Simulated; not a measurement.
# Ionisation potential and electron affinity of MoSSe/MoSSe (bilayer of trigonal-prismatic sheets)

How far do hybrids and GW move each band edge of MoSSe/MoSSe (bilayer of trigonal-prismatic sheets) on an absolute scale?

Program: an electronic-structure code. Level of theory: density functionals and G0W0, plane waves, PAW, Coulomb interaction cut off across the vacuum. Results are calculated unless marked as measured.

## 1. Starting point

The cell holds 6 atoms: 2 Mo, 2 S and 2 Se. Cell: a = 3.217 Å, b = 3.217 Å, c = 41.900 Å, α = 90.0°, β = 90.0°, γ = 120.0°. Regions: layer 1 (MoSSe), 3 atoms (1 Mo, 1 S and 1 Se); layer 2 (MoSSe), 3 atoms (1 Mo, 1 S and 1 Se). Vacuum lies along c.

The structure was relaxed with PBE-D3(BJ). The runs that relaxed it are not among those shown. The Coulomb interaction is cut off across the vacuum.

## 2. PBE, 9×9×1 mesh

The cheap functional maps the bands first; the places of the edges decide which points the dearer methods must see.

This step: DFT, PBE, plane waves, PAW; PAW set soft_1.

Input file input.yaml:

```yaml
crystal:
  lattice:
    - [3.216814335, 0.0, 0.0]
    - [-1.6084071675, 2.7858429333, 0.0]
    - [0.0, 0.0, 41.9]
  atoms:
    - { symbol: Mo, position: [0.3333333333, 0.6666666667, 0.4295012401] }
    - { symbol: S, position: [0.6666666667, 0.3333333333, 0.4660014567] }
    - { symbol: Se, position: [0.6666666667, 0.3333333333, 0.388706206] }
    - { symbol: Mo, position: [0.6666666667, 0.3333333333, 0.5705244243] }
    - { symbol: S, position: [0.0, 0.0, 0.5339944824] }
    - { symbol: Se, position: [0.0, 0.0, 0.611293794] }
  periodic: [true, true, false]
kpoints:
  mp_grid: { grid: [9, 9, 1] }
  band_path:
    path:
      - [0, 0, 0]
      - [0.5, 0, 0]
      - [0.3333333333333, 0.3333333333333, 0]
      - [0, 0, 0]
    npoints: 10
hamiltonian:
  xc: pbe
  pseudopotentials: { kind: paw, paw: { folder: soft_1 } }
scf:
  occupations: { method: fermi_dirac, width: 0.02 }
  n_extra_bands: 6
output:
  eigenvalues: true
  write_density: true
  write_potential: true
  elf: true
  volumetric_format: npy
```

Started as:

```console
$ dft run input.yaml --threads 4 --pin off --max-ram 17510MiB --backend cpu --events-out ev --progress --plain --runs-dir out
```

Numbers of over 12 decimals in the logs are rounded to 6 here.

Output:

```text
scf.n_extra_bands = 6 over 36 filled bands (N_el = 72.0): the run solves 42 bands
Engine: dft, x86_64-unknown-linux-gnu
Pseudopotentials: kind: paw
Pseudopotential: Mo, paw, valence charge 14, recommended cutoff 420 eV (normal), soft_1/Mo.paw
Pseudopotential: S, paw, valence charge 6, recommended cutoff 420 eV (normal), soft_1/S.paw
Pseudopotential: Se, paw, valence charge 16, recommended cutoff 420 eV (normal), soft_1/Se.paw
Functional definition: PBE
  parameter kappa = 0.804
  parameter beta = 0.066725
  exchange = pbe_x(kappa = kappa, mu = beta*pi^2/3)
  correlation = pbe_c(beta = beta)
Crystal: 6 atoms, lattice volume = 375.489 Å³
Basis set: ecut = 420 eV, 7461 PW (Γ)
Bands: 42, of which v1, the nominal top of the filled ones, is band 36 counted from 1 (35 counted from 0)
Symmetry: 6 space group operations
Space group: P3m1 (ITA 156), of the structure as read, at distance tolerance 7.2e-5 Å
k-points: 12 of 81 (time reversal used)
Non-local potential: Mo, projectors of the file, l = 0: 3, l = 1: 2, l = 2: 2, l = 3: 1
Non-local potential: S, projectors of the file, l = 0: 2, l = 1: 2, l = 2: 1
Non-local potential: Se, projectors of the file, l = 0: 2, l = 1: 2, l = 2: 3, l = 3: 1
PAW form: soft (Blöchl's): semilocal exchange-correlation on the pseudo side does not see the compensation charge
PAW one-centre angular grid: Mo, 590 points (default); XC on 64 Gauss nodes
PAW one-centre angular grid: S, 110 points (default); XC on 64 Gauss nodes
PAW one-centre angular grid: Se, 590 points (default); XC on 64 Gauss nodes
Initial density: superposition of atomic densities (neutral atoms: chi_scale 0, normalization atom)
Initial wavefunctions: pseudopotential atomic-orbital guess
Functional: x = pbe(κ = 0.804, μ = 0.219515), c = pbe(β = 0.066725)
SCF iter   1: F=—  HF=-22661.415648 eV  |F-HF|=—  |Δ(HF+E_count)|=         —  Δρ=4.31e-2  dr2=1.09e1  ethr=3.10e-3  ⟨swp⟩=16.8  Hψ=3322  notcnv=0
preconditioner: auto → Resta (q_TF=auto, 2.072 Å⁻¹)  ε∞=2.9  [insulator: Δε(μ)=1.163 eV  Ē_g=8.350 eV  σ=0.020 eV  W_gap=1.00  n_scr=26 (ndim 8)  ℏωp=11.5 eV  f_vac=0.686  D(μ)=0.00/eV (n_scr^D=0)  ε∞_Penn≈2.9  vacuum switching on, ρ_ref=5.1e-3 e/Å³]
SCF iter   2: F=—  HF=-22660.067595 eV  |F-HF|=—  |Δ(HF+E_count)|=    1.35e0  Δρ=2.62e-2  dr2=8.19e0  ethr=3.10e-3  ⟨swp⟩=4.6  Hψ=1396  notcnv=0  defer=20
preconditioner: auto → LDOS  [insulator: Δε(μ)=0.150 eV  Ē_g=7.324 eV  σ=0.020 eV  W_gap=0.95  n_scr=26 (ndim 8)  ℏωp=11.5 eV  f_vac=0.686  D(μ)=0.08/eV (n_scr^D=2)  ε∞_Penn≈3.5  β→1.0]
SCF iter   3: F=—  HF=-22659.389264 eV  |F-HF|=—  |Δ(HF+E_count)|=   6.78e-1  Δρ=1.33e-2  dr2=2.86e0  ethr=3.10e-3  ⟨swp⟩=4.8  Hψ=1153  notcnv=0  defer=13
SCF iter   4: F=—  HF=-22659.086518 eV  |F-HF|=—  |Δ(HF+E_count)|=   3.03e-1  Δρ=6.06e-3  dr2=1.17e0  ethr=3.10e-3  ⟨swp⟩=3.0  Hψ=761  notcnv=0  defer=19
SCF iter   5: F=—  HF=-22658.998811 eV  |F-HF|=—  |Δ(HF+E_count)|=   8.77e-2  Δρ=3.34e-3  dr2=1.82e-1  ethr=1.62e-3  ⟨swp⟩=3.8  Hψ=907  notcnv=0  defer=19
SCF iter   6: F=—  HF=-22658.989105 eV  |F-HF|=—  |Δ(HF+E_count)|=   9.71e-3  Δρ=1.31e-3  dr2=3.27e-2  ethr=2.53e-4  ⟨swp⟩=2.9  Hψ=786  notcnv=0  defer=19
SCF iter   7: F=—  HF=-22658.987140 eV  |F-HF|=—  |Δ(HF+E_count)|=   1.96e-3  Δρ=3.99e-4  dr2=2.68e-3  ethr=4.54e-5  ⟨swp⟩=3.3  Hψ=830  notcnv=0  defer=19
SCF iter   8: F=—  HF=-22658.987043 eV  |F-HF|=—  |Δ(HF+E_count)|=   9.75e-5  Δρ=2.43e-4  dr2=2.35e-4  ethr=3.72e-6  ⟨swp⟩=3.1  Hψ=939  notcnv=0  defer=19
SCF iter   9: F=—  HF=-22658.987046 eV  |F-HF|=—  |Δ(HF+E_count)|=   3.38e-6  Δρ=1.16e-4  dr2=1.07e-4  ethr=3.27e-7  ⟨swp⟩=3.3  Hψ=1000  notcnv=0  defer=19
SCF iter  10: F=—  HF=-22658.987039 eV  |F-HF|=—  |Δ(HF+E_count)|=   7.12e-6  Δρ=4.93e-5  dr2=9.86e-6  ethr=1.49e-7  ⟨swp⟩=3.1  Hψ=756  notcnv=0  defer=17
SCF iter  11: F=—  HF=-22658.987047 eV  |F-HF|=—  |Δ(HF+E_count)|=   8.48e-6  Δρ=1.77e-5  dr2=9.96e-7  ethr=1.37e-8  ⟨swp⟩=2.9  Hψ=907  notcnv=0  defer=17
SCF iter  12: F=—  HF=-22658.987048 eV  |F-HF|=—  |Δ(HF+E_count)|=   2.83e-7  Δρ=6.90e-6  dr2=3.19e-7  ethr=1.38e-9  ⟨swp⟩=3.5  Hψ=1153  notcnv=0  defer=17
SCF iter  13: F=-22658.987048 eV  HF=-22658.987048 eV  |F-HF|=5.59e-8  |Δ(HF+E_count)|=   4.45e-8  Δρ=3.20e-6  dr2=7.31e-8  ethr=1.39e-10  ⟨swp⟩=13.7  Hψ=2243  notcnv=0
SCF 1 converged in 13 iterations: F = -22658.987048 eV  dr2 = 7.31e-8
[...]
NSCF: frozen V_eff on 31 k-points
WARN: The output density's exchange-correlation potential varies sharply where the density is thin. Do not read a vacuum level from v_tot or v_xc, or from such a field of the output density. On a cell that repeats whose density bears no net charge and no dipole along the vacuum's axis use v_es (v_loc + v_h of the components); under efield.dipole_correction with no amplitude use v_es + v_field, which holds any externa [...]
SCF converged after 13 iterations
Free energy (F): -22658.987048 eV
Harris-Foulkes:  -22658.987048 eV  (|F-HF|=5.59e-8)
Internal energy: -22658.987048 eV  (E = F + TS)
E sigma→0 (E₀):  -22658.987048 eV
Fermi energy:    -4.068515 eV
--- Per-component energies (eV) ---
  E_band       = -2166.789043
  E_kinetic    = 1279.733924
  E_local      = -335611.614710  (includes V_loc(G=0)·N_el)
  E_nonlocal   = -343.113308
  E_hartree    = 167005.053903
  E_xc         = -702.077836
  E_vxc        = -787.853135  (∫ρ·V_xc dr)
  E_paw        = -11900.406423  (= ΣΔE_a)
  E_vpaw       = -714.005852  (= ΣTr[D̂ρ^β])
  E_aug_tail   = -0.000640  (compensation charges beyond the density's cutoff)
  E_ewald      = 157613.438043
  E_smearing   = -0.000000  (= −TS)
  E_closure    = 0.000000  (closes the sum)
  Σ components = -22658.987048   (vs F -22658.987048, Δ=0.00e0)
--- Band table (eV; the first three rows and the last of 12) ---
  k-point 0: bands = [... 32 lower, -6.3436, -6.3436, -5.6480, -4.4853, -2.4625, -2.4625, -2.2991, -2.2991, ... 2 higher]
  k-point 1: bands = [... 32 lower, -6.3807, -6.2601, -5.6574, -4.8196, -2.7510, -2.6733, -2.5769, -2.4471, ... 2 higher]
  k-point 2: bands = [... 32 lower, -6.6666, -6.4761, -5.9157, -5.6167, -3.3936, -3.1625, -2.8538, -2.6752, ... 2 higher]
  k-point 11: bands = [... 32 lower, -7.4746, -7.2850, -5.2901, -5.1937, -3.6187, -3.5316, -2.5088, -2.4665, ... 2 higher]
```

Elapsed: 19 s, on 4 threads of Intel Xeon Platinum 8375C at 2.90GHz (Ice Lake), shared host; peak memory 0.87 GiB; 66 s of CPU time.

The column dr2 measures how far the density is from self-consistency, as an energy; F and HF (Harris–Foulkes) agree once it is small.

Numbers from this step:

- filled bands: 36
- gap: 0.8312 eV
- valence top at: Γ
- conduction bottom at: k = (0.167, 0.167, 0.000)
- least direct gap: 1.575 eV
- cell height: 41.90 Å
- thickness between outer atoms: 9.326 Å
- ionisation potential (top face): 4.439 eV
- electron affinity (top face): 3.608 eV

The gap is indirect, with the least direct gap 0.74 eV higher.

The planar mean of the electrostatic potential energy oscillates, so the rows of the table below give means over windows of 1 Å about each position, cut where the curve ends. Its maxima inside the range that stand out by 2 % of the span (Å: eV): -2.0: -11.7, 0.0: -0.364, 2.0: -11.8. Its minima: -2.9: -22.4, -1.6: -13.4, 1.6: -13.5, 2.9: -22.5.

Table of planar mean of the electrostatic potential energy by height above the sheet's middle; means over each step:

height above the sheet's middle (Å), planar mean of the electrostatic potential energy (eV) and a bar from the least value:
```
      -11        0.0 ##############################
      -10        0.0 ##############################
       -9        0.0 ##############################
       -8        0.0 ##############################
       -7        0.0 ##############################
       -6       -1.5 ############################
       -5       -7.9 ##################
       -4      -10.8 ##############
       -3      -20.1 
       -2      -13.2 ##########
       -1       -8.9 #################
        0       -1.0 ############################
        1       -9.0 #################
        2      -13.3 ##########
        3      -20.2 
        4      -10.9 ##############
        5       -8.0 ##################
        6       -1.6 ############################
        7       -0.1 ##############################
        8       -0.1 ##############################
        9        0.0 ##############################
       10        0.0 ##############################
       11        0.0 ##############################
```

## 3. HSE06, 6×6×1 mesh

HSE06 mixes in a quarter of exact exchange at short range. Exchange couples all pairs of k points, which makes a full band path dear, so levels are read on the mesh and at chosen points.

This step: DFT, HSE06, plane waves, PAW; PAW set soft_1.

input.yaml, the sections that differ from step 2:

```yaml
kpoints:
  mp_grid: { grid: [6, 6, 1] }
  band_path:
    path:
      - [0.0, 0.0, 0.0]
      - [0.5, 0.0, 0.0]
      - [0.3333333333, 0.3333333333, 0.0]
      - [0.1666666667, 0.1666666667, 0.0]
    npoints: 1
hamiltonian:
  xc: hse06
  pseudopotentials: { kind: paw, paw: { folder: soft_1 } }
scf:
  occupations: { method: fixed }
  n_extra_bands: 6
# crystal, output: as in step 2
```

Output:

```text
[...]
davidson cushion auto → on  (no smearing: the cushion is to keep the highest requested band from converging to the state above it; pin scf.eigensolver.cushion to override)
Crystal: 6 atoms, lattice volume = 375.489 Å³
Basis set: ecut = 420 eV, 7461 PW (Γ)
Bands: 42, of which v1, the nominal top of the filled ones, is band 36 counted from 1 (35 counted from 0)
Symmetry: 6 space group operations
[...]
k-points: 7 of 36 (time reversal used)
[...]
iter 1 solved again at ethr=1.51e-2 eV; its pass at ethr=1.00e-1 eV (dr2=1.09e1 eV) is discarded
[...]
SCF iter  11: F=-22658.988543 eV  HF=-22658.988572 eV  |F-HF|=2.88e-5  |Δ(HF+E_count)|=   4.65e-5  Δρ=7.96e-5  dr2=3.63e-5  ethr=6.16e-7  ⟨swp⟩=2.6  Hψ=656  notcnv=0
SCF 1 stopped early in 11 iterations: F = -22658.988543 eV  dr2 = 3.63e-5
[...]
NSCF: frozen V_eff on 4 k-points
[...]
hybrid SCF converged: 2 outer / 15 inner (+11 warm-up), last move |dexx| = 2.20e-6 eV, tail = 2.08e-7 eV
Stability not checked: this state was not tested for a lower state beside it, because the functional holds exact exchange (a hybrid, or Hartree-Fock), whose exchange loop this test does not read (fock_operator; see scf.lower_state_search)
Free energy (F): -22666.947419 eV
Frozen-core exchange: fock
[...]
Internal energy: -22666.947419 eV  (E = F + TS)
E sigma→0 (E₀):  -22666.947419 eV
Fermi energy:    -4.892583 eV
[...]
--- Band table (eV; the first three rows and the last of 7) ---
  k-point 0: bands = [... 32 lower, -6.9039, -6.9039, -6.1372, -4.8926, -2.1673, -2.1673, -1.9921, -1.9921, ... 2 higher]
  k-point 1: bands = [... 32 lower, -7.1032, -6.9303, -6.2532, -5.6818, -2.9424, -2.7874, -2.4008, -2.3816, ... 2 higher]
  k-point 2: bands = [... 32 lower, -6.9600, -6.8567, -6.8507, -6.6308, -3.0809, -2.9309, -2.8018, -2.7858, ... 2 higher]
  k-point 6: bands = [... 32 lower, -8.2569, -8.0622, -5.6929, -5.5957, -3.5498, -3.4640, -2.1950, -2.1522, ... 2 higher]
  the weakly bound empty levels are not read free of the cell's end (exact_exchange)
```

Wall time 3.1 min (4 threads); peak memory 5.8 GiB; 11 min of CPU time.

Numbers from this step:

```
gap                             : 1.343 eV
valence top at                  : Γ
conduction bottom at            : K
least direct gap                : 2.046 eV
cell height                     : 41.90 Å
thickness between outer atoms   : 9.326 Å
ionisation potential (top face) : 4.846 eV
electron affinity (top face)    : 3.504 eV
exact-exchange fraction         : 0.25
```

The gap stands +0.51 eV against PBE, and the conduction bottom moves to (0.333, 0.333, 0.000).

## 4. G0W0@PBE, 259 bands, 6×6×1 mesh

G0W0 replaces the xc potential by the self-energy, built once from these orbitals. Only a window of levels is corrected, while the sums run over the empty bands that the input names. This step takes PAW set soft_1 files.

This step: G0W0 on PBE, plane waves, PAW; PAW set soft_1.

input.yaml: that of step 3 with these lines changed.

```diff
@@ -15,11 +15,4 @@
   mp_grid: { grid: [6, 6, 1] }
-  band_path:
-    path:
-      - [0.0, 0.0, 0.0]
-      - [0.5, 0.0, 0.0]
-      - [0.3333333333, 0.3333333333, 0.0]
-      - [0.1666666667, 0.1666666667, 0.0]
-    npoints: 1
 hamiltonian:
-  xc: hse06
+  xc: pbe
   pseudopotentials: { kind: paw, paw: { folder: soft_1 } }
@@ -27,8 +20,7 @@
   occupations: { method: fixed }
-  n_extra_bands: 6
-output:
-  eigenvalues: true
-  write_density: true
-  write_potential: true
-  elf: true
-  volumetric_format: npy
+gw:
+  n_empty_bands: 223
+  ecut_chi: 41
+  qp_bands: [v2, c2]
+  qp_kpoints: band_edges
+  screening: { model: contour_deformation }
```

Output:

```text
[...]
Crystal: 6 atoms, lattice volume = 375.489 Å³
Basis set: ecut = 420 eV, 7461 PW (Γ)
Bands: 44, of which v1, the nominal top of the filled ones, is band 36 counted from 1 (35 counted from 0)
Symmetry: 6 space group operations
[...]
k-points: 7 of 36 (time reversal used)
[...]
1    38     -3.0137   -13.5353    -3.5003   -17.9091  0.7371    -2.1145    -2.1402  root
[...]
6    35     -5.2888   -19.1005     0.8705   -18.6618  0.7290    -4.8603    -4.8571  root
     6    36     -5.1932   -19.1241     0.8671   -18.6933  0.7294    -4.7601    -4.7569  root
     6    37     -3.6188   -16.0216    -3.4083   -20.4543  0.7252    -2.5635    -2.5945  root
     6    38     -3.5325   -16.0296    -3.4030   -20.4578  0.7251    -2.4761    -2.5073  root
[key lines of the parts left out:]
SCF converged after 14 iterations
Free energy (F): -22658.986133 eV
Fermi energy:    -4.486387 eV
```

Wall time 1.9 min (4 threads); peak memory 2.6 GiB.

This step gave:

```yaml
bands_summed: 259
plane_waves_in_the_screening_matrix: 229
g0w0_gap_on_the_mesh: 1.220 eV
k_of_the_valence_top: 0, 0, 0
k_of_the_conduction_bottom: 0.1667, 0.1667, 0
starting_gap_on_the_mesh: 0.8327 eV
least_direct_g0w0_gap_on_the_computed_points: 2.162 eV
```

The gap on the mesh goes from 0.83 eV to 1.22 eV, a correction of +0.39 eV. Between the two edge states, bare exchange in place of the xc potential would open the gap by 4.81 eV, and correlation takes back 4.43 eV.

## 5. G0W0@PBE, 589 bands, 6×6×1 mesh

Bands and screening cutoff are moved together, since each hides the error of the other.

input.yaml: that of step 4 with these lines changed.

```diff
@@ -20,5 +20,6 @@
   occupations: { method: fixed }
+  convergence: { dr2_threshold: 1.0e-10 }
 gw:
-  n_empty_bands: 223
-  ecut_chi: 41
+  n_empty_bands: 553
+  ecut_chi: 75.0
   qp_bands: [v2, c2]
```

Output:

```text
[...]
Crystal: 6 atoms, lattice volume = 375.489 Å³
Basis set: ecut = 420 eV, 7461 PW (Γ)
Bands: 44, of which v1, the nominal top of the filled ones, is band 36 counted from 1 (35 counted from 0)
Symmetry: 6 space group operations
[...]
k-points: 7 of 36 (time reversal used)
[...]
1    38     -3.0136   -13.5353    -3.8079   -17.9091  0.7305    -2.4379    -2.4479  root
[...]
6    35     -5.2887   -19.1005     0.5482   -18.6618  0.7224    -5.1795    -5.1792  root
     6    36     -5.1931   -19.1241     0.5439   -18.6933  0.7225    -5.0802    -5.0800  root
     6    37     -3.6187   -16.0216    -3.7545   -20.4543  0.7172    -2.9275    -2.9406  root
     6    38     -3.5324   -16.0296    -3.7498   -20.4578  0.7171    -2.8409    -2.8540  root
[key lines of the parts left out:]
SCF converged after 18 iterations
Free energy (F): -22658.986133 eV
Fermi energy:    -4.486327 eV
```

Run time: 9.6 min. Hardware: 4 threads; peak memory 6.9 GiB.

Numbers from this step:

```
bands summed                                 : 589
plane waves in the screening matrix          : 539
G0W0 gap on the mesh                         : 1.286 eV
k of the valence top                         : 0, 0, 0
k of the conduction bottom                   : 0.1667, 0.1667, 0
starting gap on the mesh                     : 0.8328 eV
least direct G0W0 gap on the computed points : 2.139 eV
```

Against the run with 6×6×1 mesh, 223 empty bands, screening to 41 eV, PAW set soft_1 files, the gap moves by +0.07 eV.

## 6. Edges on one scale

Energies in eV below the vacuum level of the top face. Times are wall times on 4 threads of Intel Xeon Platinum 8375C at 2.90GHz (Ice Lake), shared host, good to a factor of about two.

| level | mesh | ionisation potential | electron affinity | difference | time |
| --- | --- | --- | --- | --- | --- |
| PBE | 9×9×1 | 4.44 | 3.61 | 0.83 | 19 s |
| HSE06 | 6×6×1 | 4.85 | 3.50 | 1.34 | 3.1 min |
| G0W0@PBE, 259 bands | 6×6×1 | 4.02 | 2.80 | 1.22 | 1.9 min |
| G0W0@PBE, 589 bands | 6×6×1 | 4.38 | 3.09 | 1.29 | 9.6 min |

## 7. Outcome

```
PBE                                           : IP 4.44 eV, EA 3.61 eV
HSE06                                         : IP 4.85 eV, EA 3.50 eV
G0W0@PBE, 589 bands (short of the band limit) : IP 4.38 eV, EA 3.09 eV
estimated G0W0 limit                          : IP 4.66 eV, EA 3.32 eV
known limits                                  : not at the basis limit; coarse mesh for a sheet; no spin-orbit coupling
```

**Reading.** From 259 to 589 bands the ionisation potential grows by +0.36 eV while the gap changes by +0.07 eV. A line in one over the bands estimates limits of 4.66 eV and 3.32 eV. Against PBE, G0W0 at that limit moves the valence edge by −0.22 eV and the conduction edge by +0.29 eV. The sheet has a dipole: the vacuum levels of its two faces differ (by 0.09 eV in one of the runs), so the bottom face's values shift. Absolute G0W0 levels, the valence edge above all, usually converge more slowly with bands than the gap, and all values hold for this one mesh. The mesh in the plane is coarse for a sheet; gap and any exciton binding can still move on denser ones. The many-body steps are scalar-relativistic: spin-orbit coupling is not in them.

[Paths, hosts, dates, memory and timing lines, banners, echoed tables and standing remarks are left out of the program output.]

[Logs are printed without paths, hosts, clocks, repeated set-up lines and the standing remarks that a program may print on its own settings, such as how far it seeks lower states.]

[Runs of the session that timed out or met a known fault of the program may be left out.]

[Cells called generated may have been cut or substituted from an entry of the Crystallography Open Database or the Materials Project.]

[Hosts, paths, dates, database ids (printed as entryN), source tags and the programs' standing remarks are cut or masked in the printed files.]
